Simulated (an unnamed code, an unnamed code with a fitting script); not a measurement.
# Mesh, cutoff and frequencies in RPA: ZnSe (Stilleite), part 3 of 4

Wanted: convergence and cost of the RPA correlation energy of ZnSe (Stilleite).

unnamed code; EXX+RPA on LDA, plane waves, norm-conserving pseudopotentials.

So far. Step 17 (Long-wave term, 3×3×3 mesh, cutoffs to 160 eV, 219 …): Extrapolated from these cutoffs, the correlation energy is -23.21 eV per atom (fit error 0.47); such a limit moves with the range of cutoffs. Step 18 (Response cutoff, 3×3×3 mesh, cutoffs to 340 eV, 647 …): Extrapolated from these cutoffs, the correlation energy is -29.23 eV per atom (fit error 0.24); such a limit moves with the range of cutoffs.

In doubt: RPA on norm-conserving files with a d shell is listed as unsure, so the values of those runs are not to be relied on.

### Step 19. Response cutoff, 3×3×3 mesh, cutoffs to 340 eV, 680 empty bands, volume +5 %

Contents of input.yaml:

```yaml
crystal:
  lattice:
    - [0.0, 2.8802639959, 2.8802639959]
    - [2.8802639959, 0.0, 2.8802639959]
    - [2.8802639959, 2.8802639959, 0.0]
  atoms:
    - { symbol: Zn, position: [0.0, 0.0, 0.0] }
    - { symbol: Se, position: [0.75, 0.75, 0.75] }
kpoints:
  mp_grid: { grid: [3, 3, 3] }
hamiltonian:
  xc: lda
  pseudopotentials: { kind: nc, xc_functional: pbe }
scf:
  occupations: { method: fixed }
  lower_state_search: "off"
  convergence: { dr2_threshold: 1.0e-09 }
output:
  rpa_energy:
    ecut_chi_ladder: [204, 238, 272, 306, 340]
    long_wavelength: optical_limit
    n_empty_bands: 680
basis:
  ecutwfc: 1170.089609
  xc_grid: 3
```

Run with:

```console
$ dft run input.yaml --threads 8 --pin off --max-ram 18432MiB --backend cpu --events-out ev --progress --plain --runs-dir out
```

The log of the run:

```text
[...]
Crystal: 2 atoms, lattice volume = 47.789 Å³
Basis set: ecut = 1170.089609 eV, 4285 PW (Γ), exchange–correlation on 144×144×144 points (27 copies of the dense FFT grid, shifted against one another)
Bands: 22, of which v1, the nominal top of the filled ones, is band 18 counted from 1 (17 counted from 0)
Symmetry: 24 space group operations
[...]
k-points: 4 of 27 (time reversal used)
[...]
E_c(E_cut→∞)            =       -58.434107 ± 0.465169 eV  (E_cut^-3/2 fit over 5 rungs)
[...]
( 0.0000,  0.0000,  0.3333)    0.62973     0.052652           0.051888   0.029009
    ( 0.0000,  0.3333,  0.3333)    0.72715     0.068680           0.067657   0.038790
    ( 0.0000,  0.3333, -0.3333)    1.02835     0.117330           0.115251   0.073023
  core–valence xc dropped  : E_EXX =     -8452.316852 eV   E_EXX+RPA =     -8510.750959 eV
  core–valence xc semilocal: E_EXX =     -8889.471830 eV   E_EXX+RPA =     -8947.905937 eV
[key lines of the parts left out:]
SCF converged after 8 iterations
Free energy (F): -8969.403905 eV
Fermi energy:    7.387133 eV
```

Wall time 2.3 min (8 threads of Arm Neoverse V2, shared host); peak memory 5.7 GiB.

This step gave:

```
exact exchange energy  : -732.5409 eV
RPA correlation energy : -58.4341 eV
```

Extrapolated from these cutoffs, the correlation energy is -29.22 eV per atom (fit error 0.23); such a limit moves with the range of cutoffs.

### Step 20. Bands, 3×3×3 mesh, cutoffs to 160 eV, 505 empty bands

input.yaml, the sections that differ from step 19:

```yaml
crystal:
  lattice:
    - [0.0, 2.8338, 2.8338]
    - [2.8338, 0.0, 2.8338]
    - [2.8338, 2.8338, 0.0]
  atoms:
    - { symbol: Zn, position: [0.0, 0.0, 0.0] }
    - { symbol: Se, position: [0.75, 0.75, 0.75] }
output:
  rpa_energy:
    ecut_chi_ladder: [96, 112, 128, 144, 160]
    long_wavelength: optical_limit
    n_empty_bands: 505
# kpoints, hamiltonian, scf, basis: as in step 19
```

The log of the run:

```text
[...]
Crystal: 2 atoms, lattice volume = 45.513 Å³
Basis set: ecut = 1170.089609 eV, 4111 PW (Γ), exchange–correlation on 135×135×135 points (27 copies of the dense FFT grid, shifted against one another)
Bands: 22, of which v1, the nominal top of the filled ones, is band 18 counted from 1 (17 counted from 0)
Symmetry: 24 space group operations
[...]
k-points: 4 of 27 (time reversal used)
[...]
E_c(E_cut→∞)            =       -47.213898 ± 0.873047 eV  (E_cut^-3/2 fit over 5 rungs)
[...]
( 0.0000,  0.0000,  0.3333)    0.64006     0.053419           0.052192   0.029603
    ( 0.0000,  0.3333,  0.3333)    0.73908     0.069660           0.068019   0.039565
    ( 0.0000,  0.3333, -0.3333)    1.04521     0.119116           0.115790   0.074522
  core–valence xc dropped  : E_EXX =     -8452.312124 eV   E_EXX+RPA =     -8499.526022 eV
  core–valence xc semilocal: E_EXX =     -8889.474240 eV   E_EXX+RPA =     -8936.688138 eV
[key lines of the parts left out:]
SCF converged after 8 iterations
Free energy (F): -8969.468758 eV
Fermi energy:    8.114008 eV
```

Wall time 40 s (8 threads); peak memory 3.6 GiB; 4.2 min of CPU time.

Numbers from this step:

```yaml
exact_exchange_energy: -733.1000 eV
rpa_correlation_energy: -47.21 eV
```

Extrapolated from these cutoffs, the correlation energy is -23.61 eV per atom (fit error 0.44); such a limit moves with the range of cutoffs.

### Step 21. Bands, 3×3×3 mesh, cutoffs to 160 eV, 530 empty bands, volume +5 %

input.yaml, the sections that differ from step 20:

```yaml
crystal:
  lattice:
    - [0.0, 2.8802639959, 2.8802639959]
    - [2.8802639959, 0.0, 2.8802639959]
    - [2.8802639959, 2.8802639959, 0.0]
  atoms:
    - { symbol: Zn, position: [0.0, 0.0, 0.0] }
    - { symbol: Se, position: [0.75, 0.75, 0.75] }
output:
  rpa_energy:
    ecut_chi_ladder: [96, 112, 128, 144, 160]
    long_wavelength: optical_limit
    n_empty_bands: 530
# kpoints, hamiltonian, scf, basis: as in step 20
```

The log of the run:

```text
[...]
Crystal: 2 atoms, lattice volume = 47.789 Å³
Basis set: ecut = 1170.089609 eV, 4285 PW (Γ), exchange–correlation on 144×144×144 points (27 copies of the dense FFT grid, shifted against one another)
Bands: 22, of which v1, the nominal top of the filled ones, is band 18 counted from 1 (17 counted from 0)
Symmetry: 24 space group operations
[...]
k-points: 4 of 27 (time reversal used)
[...]
E_c(E_cut→∞)            =       -46.827830 ± 0.939829 eV  (E_cut^-3/2 fit over 5 rungs)
[...]
( 0.0000,  0.0000,  0.3333)    0.62973     0.052652           0.051479   0.029092
    ( 0.0000,  0.3333,  0.3333)    0.72715     0.068680           0.067111   0.038898
    ( 0.0000,  0.3333, -0.3333)    1.02835     0.117330           0.114152   0.073251
  core–valence xc dropped  : E_EXX =     -8452.316852 eV   E_EXX+RPA =     -8499.144682 eV
  core–valence xc semilocal: E_EXX =     -8889.471830 eV   E_EXX+RPA =     -8936.299660 eV
[key lines of the parts left out:]
SCF converged after 8 iterations
Free energy (F): -8969.403905 eV
Fermi energy:    7.387133 eV
```

Elapsed: 44 s, on 8 threads; peak memory 3.9 GiB; 4.7 min of CPU time.

Numbers from this step:

| Item | Value |
| --- | --- |
| exact exchange energy | -732.5409 eV |
| RPA correlation energy | -46.83 eV |

Extrapolated from these cutoffs, the correlation energy is -23.41 eV per atom (fit error 0.47); such a limit moves with the range of cutoffs.

### Step 22. Wavefunction cutoff, 3×3×3 mesh, cutoffs to 160 eV, 209 empty bands

input.yaml, the sections that differ from step 21:

```yaml
crystal:
  lattice:
    - [0.0, 2.8338, 2.8338]
    - [2.8338, 0.0, 2.8338]
    - [2.8338, 2.8338, 0.0]
  atoms:
    - { symbol: Zn, position: [0.0, 0.0, 0.0] }
    - { symbol: Se, position: [0.75, 0.75, 0.75] }
output:
  rpa_energy:
    ecut_chi_ladder: [96, 112, 128, 144, 160]
    long_wavelength: optical_limit
    n_empty_bands: 209
basis:
  ecutwfc: 819
  xc_grid: 3
# kpoints, hamiltonian, scf: as in step 21
```

The log of the run:

```text
Warning: basis.ecutwfc = 819 eV is below the records' recommended 1170.089609 eV, and the density's cutoff is lower with it unless basis.ecutrho_ratio is high enough to keep the records' density cutoff: compare with a run at a higher cutoff
[...]
Crystal: 2 atoms, lattice volume = 45.513 Å³
Basis set: ecut = 819 eV, 2421 PW (Γ), exchange–correlation on 120×120×120 points (27 copies of the dense FFT grid, shifted against one another)
[...]
E_c(E_cut→∞)            =       -47.149209 ± 0.867059 eV  (E_cut^-3/2 fit over 5 rungs)
[...]
( 0.0000,  0.0000,  0.3333)    0.64006     0.053505           0.049384   0.029680
    ( 0.0000,  0.3333,  0.3333)    0.73908     0.069766           0.064275   0.039660
    ( 0.0000,  0.3333, -0.3333)    1.04521     0.119290           0.108287   0.074674
  core–valence xc dropped  : E_EXX =     -8450.799387 eV   E_EXX+RPA =     -8497.948596 eV
  core–valence xc semilocal: E_EXX =     -8886.938854 eV   E_EXX+RPA =     -8934.088063 eV
[key lines of the parts left out:]
SCF converged after 8 iterations
Free energy (F): -8967.155314 eV
Fermi energy:    8.112979 eV
```

Wall time 11 s (8 threads); peak memory 0.99 GiB; 62 s of CPU time.

This step gave:

| Property | Result |
| --- | --- |
| exact exchange energy | -732.6365 eV |
| RPA correlation energy | -47.15 eV |

Extrapolated from these cutoffs, the correlation energy is -23.57 eV per atom (fit error 0.43); such a limit moves with the range of cutoffs.

### Step 23. Wavefunction cutoff, 3×3×3 mesh, cutoffs to 160 eV, 219 empty bands, volume +5 %

input.yaml, the sections that differ from step 22:

```yaml
crystal:
  lattice:
    - [0.0, 2.8802639959, 2.8802639959]
    - [2.8802639959, 0.0, 2.8802639959]
    - [2.8802639959, 2.8802639959, 0.0]
  atoms:
    - { symbol: Zn, position: [0.0, 0.0, 0.0] }
    - { symbol: Se, position: [0.75, 0.75, 0.75] }
output:
  rpa_energy:
    ecut_chi_ladder: [96, 112, 128, 144, 160]
    long_wavelength: optical_limit
    n_empty_bands: 219
# kpoints, hamiltonian, scf, basis: as in step 22
```

The log of the run:

```text
[...]
Crystal: 2 atoms, lattice volume = 47.789 Å³
Basis set: ecut = 819 eV, 2637 PW (Γ), exchange–correlation on 120×120×120 points (27 copies of the dense FFT grid, shifted against one another)
Bands: 22, of which v1, the nominal top of the filled ones, is band 18 counted from 1 (17 counted from 0)
Symmetry: 24 space group operations
[...]
k-points: 4 of 27 (time reversal used)
[...]
E_c(E_cut→∞)            =       -46.767205 ± 0.933716 eV  (E_cut^-3/2 fit over 5 rungs)
[...]
( 0.0000,  0.0000,  0.3333)    0.62973     0.052741           0.048772   0.029166
    ( 0.0000,  0.3333,  0.3333)    0.72715     0.068790           0.063501   0.038991
    ( 0.0000,  0.3333, -0.3333)    1.02835     0.117504           0.106906   0.073399
  core–valence xc dropped  : E_EXX =     -8450.844785 eV   E_EXX+RPA =     -8497.611989 eV
  core–valence xc semilocal: E_EXX =     -8886.993975 eV   E_EXX+RPA =     -8933.761180 eV
[key lines of the parts left out:]
SCF converged after 8 iterations
Free energy (F): -8967.147141 eV
Fermi energy:    7.381802 eV
```

Wall time 13 s (8 threads); peak memory 1.1 GiB; 69 s of CPU time.

Numbers from this step:

* exact exchange energy: -732.0874 eV
* RPA correlation energy: -46.77 eV

Extrapolated from these cutoffs, the correlation energy is -23.38 eV per atom (fit error 0.47); such a limit moves with the range of cutoffs.

### Step 24. Pair-density box, 3×3×3 mesh, cutoffs to 160 eV, 209 empty bands

input.yaml, the sections that differ from step 23:

```yaml
crystal:
  lattice:
    - [0.0, 2.8338, 2.8338]
    - [2.8338, 0.0, 2.8338]
    - [2.8338, 2.8338, 0.0]
  atoms:
    - { symbol: Zn, position: [0.0, 0.0, 0.0] }
    - { symbol: Se, position: [0.75, 0.75, 0.75] }
output:
  rpa_energy:
    ecut_chi_ladder: [96, 112, 128, 144, 160]
    long_wavelength: optical_limit
    n_empty_bands: 209
    ecutfock_ratio: 2
basis:
  ecutwfc: 1170.089609
  xc_grid: 3
# kpoints, hamiltonian, scf: as in step 23
```

The log of the run:

```text
[...]
Crystal: 2 atoms, lattice volume = 45.513 Å³
Basis set: ecut = 1170.089609 eV, 4111 PW (Γ), exchange–correlation on 135×135×135 points (27 copies of the dense FFT grid, shifted against one another)
Bands: 22, of which v1, the nominal top of the filled ones, is band 18 counted from 1 (17 counted from 0)
Symmetry: 24 space group operations
[...]
k-points: 4 of 27 (time reversal used)
[...]
E_c(E_cut→∞)            =       -47.178432 ± 0.872653 eV  (E_cut^-3/2 fit over 5 rungs)
[...]
( 0.0000,  0.0000,  0.3333)    0.64006     0.053419           0.049355   0.029603
    ( 0.0000,  0.3333,  0.3333)    0.73908     0.069660           0.064236   0.039565
    ( 0.0000,  0.3333, -0.3333)    1.04521     0.119116           0.108218   0.074522
  core–valence xc dropped  : E_EXX =     -8452.312124 eV   E_EXX+RPA =     -8499.490556 eV
  core–valence xc semilocal: E_EXX =     -8889.474240 eV   E_EXX+RPA =     -8936.652671 eV
[key lines of the parts left out:]
SCF converged after 8 iterations
Free energy (F): -8969.468758 eV
Fermi energy:    8.114008 eV
```

The job ended after 14 s (8 threads; peak memory 1.4 GiB; 86 s of CPU time).

This step gave:

* exact exchange energy: -733.1000 eV
* RPA correlation energy: -47.18 eV

Extrapolated from these cutoffs, the correlation energy is -23.59 eV per atom (fit error 0.44); such a limit moves with the range of cutoffs.

### Step 25. Pair-density box, 3×3×3 mesh, cutoffs to 160 eV, 219 empty bands, volume +5 %

input.yaml, the sections that differ from step 24:

```yaml
crystal:
  lattice:
    - [0.0, 2.8802639959, 2.8802639959]
    - [2.8802639959, 0.0, 2.8802639959]
    - [2.8802639959, 2.8802639959, 0.0]
  atoms:
    - { symbol: Zn, position: [0.0, 0.0, 0.0] }
    - { symbol: Se, position: [0.75, 0.75, 0.75] }
output:
  rpa_energy:
    ecut_chi_ladder: [96, 112, 128, 144, 160]
    long_wavelength: optical_limit
    n_empty_bands: 219
    ecutfock_ratio: 2
# kpoints, hamiltonian, scf, basis: as in step 24
```

The log of the run:

```text
[...]
Crystal: 2 atoms, lattice volume = 47.789 Å³
Basis set: ecut = 1170.089609 eV, 4285 PW (Γ), exchange–correlation on 144×144×144 points (27 copies of the dense FFT grid, shifted against one another)
Bands: 22, of which v1, the nominal top of the filled ones, is band 18 counted from 1 (17 counted from 0)
Symmetry: 24 space group operations
[...]
k-points: 4 of 27 (time reversal used)
[...]
E_c(E_cut→∞)            =       -46.792704 ± 0.939560 eV  (E_cut^-3/2 fit over 5 rungs)
[...]
( 0.0000,  0.0000,  0.3333)    0.62973     0.052652           0.048733   0.029092
    ( 0.0000,  0.3333,  0.3333)    0.72715     0.068680           0.063450   0.038898
    ( 0.0000,  0.3333, -0.3333)    1.02835     0.117330           0.106821   0.073252
  core–valence xc dropped  : E_EXX =     -8452.316852 eV   E_EXX+RPA =     -8499.109556 eV
  core–valence xc semilocal: E_EXX =     -8889.471830 eV   E_EXX+RPA =     -8936.264534 eV
[key lines of the parts left out:]
SCF converged after 8 iterations
Free energy (F): -8969.403905 eV
Fermi energy:    7.387133 eV
```

Run time: 16 s. Hardware: 8 threads; peak memory 1.4 GiB.

Numbers from this step:

| Item | Value |
| --- | --- |
| exact exchange energy | -732.5409 eV |
| RPA correlation energy | -46.79 eV |

Extrapolated from these cutoffs, the correlation energy is -23.40 eV per atom (fit error 0.47); such a limit moves with the range of cutoffs.

### Step 26. k mesh, 5×5×5 mesh, cutoffs to 160 eV, 209 empty bands

input.yaml, the sections that differ from step 25:

```yaml
crystal:
  lattice:
    - [0.0, 2.8338, 2.8338]
    - [2.8338, 0.0, 2.8338]
    - [2.8338, 2.8338, 0.0]
  atoms:
    - { symbol: Zn, position: [0.0, 0.0, 0.0] }
    - { symbol: Se, position: [0.75, 0.75, 0.75] }
kpoints:
  mp_grid: { grid: [5, 5, 5] }
output:
  rpa_energy:
    ecut_chi_ladder: [96, 112, 128, 144, 160]
    long_wavelength: optical_limit
    n_empty_bands: 209
# hamiltonian, scf, basis: as in step 25
```

The log of the run:

```text
[...]
Crystal: 2 atoms, lattice volume = 45.513 Å³
Basis set: ecut = 1170.089609 eV, 4111 PW (Γ), exchange–correlation on 135×135×135 points (27 copies of the dense FFT grid, shifted against one another)
Bands: 22, of which v1, the nominal top of the filled ones, is band 18 counted from 1 (17 counted from 0)
Symmetry: 24 space group operations
[...]
k-points: 10 of 125 (time reversal used)
[...]
( 0.0000,  0.2000, -0.2000)    0.62713     0.053365           0.049489   0.028809
    ( 0.0000,  0.2000,  0.4000)    0.73537     0.069573           0.064237   0.039112
    ( 0.0000,  0.0000,  0.4000)    0.76807     0.072843           0.067018   0.041867
    ( 0.0000,  0.4000,  0.4000)    0.88689     0.094193           0.086417   0.055911
  core–valence xc dropped  : E_EXX =     -8452.330804 eV   E_EXX+RPA =     -8499.155098 eV
  core–valence xc semilocal: E_EXX =     -8889.503662 eV   E_EXX+RPA =     -8936.327955 eV
[key lines of the parts left out:]
SCF converged after 8 iterations
Free energy (F): -8969.750503 eV
Fermi energy:    8.025071 eV
```

It took 99 s on 8 threads; peak memory 2.3 GiB; 11 min of CPU time.

This step gave:

- exact exchange energy: -732.5844 eV
- RPA correlation energy: -46.82 eV

Extrapolated from these cutoffs, the correlation energy is -23.41 eV per atom (fit error 0.47); such a limit moves with the range of cutoffs.

### Step 27. k mesh, 5×5×5 mesh, cutoffs to 160 eV, 219 empty bands, volume +5 %

input.yaml, the sections that differ from step 26:

```yaml
crystal:
  lattice:
    - [0.0, 2.8802639959, 2.8802639959]
    - [2.8802639959, 0.0, 2.8802639959]
    - [2.8802639959, 2.8802639959, 0.0]
  atoms:
    - { symbol: Zn, position: [0.0, 0.0, 0.0] }
    - { symbol: Se, position: [0.75, 0.75, 0.75] }
output:
  rpa_energy:
    ecut_chi_ladder: [96, 112, 128, 144, 160]
    long_wavelength: optical_limit
    n_empty_bands: 219
# kpoints, hamiltonian, scf, basis: as in step 26
```

The log of the run:

```text
[...]
Crystal: 2 atoms, lattice volume = 47.789 Å³
Basis set: ecut = 1170.089609 eV, 4285 PW (Γ), exchange–correlation on 144×144×144 points (27 copies of the dense FFT grid, shifted against one another)
Bands: 22, of which v1, the nominal top of the filled ones, is band 18 counted from 1 (17 counted from 0)
Symmetry: 24 space group operations
[...]
k-points: 10 of 125 (time reversal used)
[...]
( 0.0000,  0.2000, -0.2000)    0.61701     0.052595           0.048836   0.028319
    ( 0.0000,  0.2000,  0.4000)    0.72351     0.068560           0.063386   0.038441
    ( 0.0000,  0.0000,  0.4000)    0.75568     0.071751           0.066104   0.041139
    ( 0.0000,  0.4000,  0.4000)    0.87258     0.092819           0.085280   0.054960
  core–valence xc dropped  : E_EXX =     -8452.326687 eV   E_EXX+RPA =     -8499.058733 eV
  core–valence xc semilocal: E_EXX =     -8889.492105 eV   E_EXX+RPA =     -8936.224151 eV
[key lines of the parts left out:]
SCF converged after 8 iterations
Free energy (F): -8969.669609 eV
Fermi energy:    7.298063 eV
```

It took 1.7 min on 8 threads; peak memory 2.4 GiB; 12 min of CPU time.

This step gave:

| Quantity | Value |
| --- | --- |
| exact exchange energy | -732.0372 eV |
| RPA correlation energy | -46.73 eV |

Extrapolated from these cutoffs, the correlation energy is -23.37 eV per atom (fit error 0.46); such a limit moves with the range of cutoffs.

### Step 28. Wavefunction cutoff, 3×3×3 mesh, cutoffs to 160 eV, 209 empty bands

input.yaml, the sections that differ from step 27:

```yaml
crystal:
  lattice:
    - [0.0, 2.8338, 2.8338]
    - [2.8338, 0.0, 2.8338]
    - [2.8338, 2.8338, 0.0]
  atoms:
    - { symbol: Zn, position: [0.0, 0.0, 0.0] }
    - { symbol: Se, position: [0.75, 0.75, 0.75] }
kpoints:
  mp_grid: { grid: [3, 3, 3] }
output:
  rpa_energy:
    ecut_chi_ladder: [96, 112, 128, 144, 160]
    long_wavelength: optical_limit
    n_empty_bands: 209
basis:
  ecutwfc: 1521
  xc_grid: 3
# hamiltonian, scf: as in step 27
```

The log of the run:

```text
[...]
Crystal: 2 atoms, lattice volume = 45.513 Å³
Basis set: ecut = 1521 eV, 6183 PW (Γ), exchange–correlation on 162×162×162 points (27 copies of the dense FFT grid, shifted against one another)
Bands: 22, of which v1, the nominal top of the filled ones, is band 18 counted from 1 (17 counted from 0)
Symmetry: 24 space group operations
[...]
k-points: 4 of 27 (time reversal used)
[...]
E_c(E_cut→∞)            =       -47.188105 ± 0.872953 eV  (E_cut^-3/2 fit over 5 rungs)
[...]
( 0.0000,  0.0000,  0.3333)    0.64006     0.053419           0.049357   0.029603
    ( 0.0000,  0.3333,  0.3333)    0.73908     0.069660           0.064239   0.039564
    ( 0.0000,  0.3333, -0.3333)    1.04521     0.119116           0.108224   0.074521
  core–valence xc dropped  : E_EXX =     -8452.314092 eV   E_EXX+RPA =     -8499.502197 eV
  core–valence xc semilocal: E_EXX =     -8889.479073 eV   E_EXX+RPA =     -8936.667178 eV
[key lines of the parts left out:]
SCF converged after 8 iterations
Free energy (F): -8969.470099 eV
Fermi energy:    8.113974 eV
```

Elapsed: 19 s, on 8 threads; peak memory 1.7 GiB; 2.1 min of CPU time.

Numbers from this step:

| Quantity | Value |
| --- | --- |
| exact exchange energy | -733.0992 eV |
| RPA correlation energy | -47.19 eV |

Extrapolated from these cutoffs, the correlation energy is -23.59 eV per atom (fit error 0.44); such a limit moves with the range of cutoffs.

(Continued in part 4 of 4.)

[Paths, hosts, dates, memory and timing lines, banners, echoed tables and standing remarks are left out of the program output.]

[Logs are printed without paths, hosts, clocks, repeated set-up lines and the standing remarks that a program may print on its own settings, such as how far it seeks lower states.]

[Runs of the session that timed out or met a known fault of the program may be left out.]

[Hosts, paths, dates, database ids (printed as entryN), source tags and the programs' standing remarks are cut or masked in the printed files.]
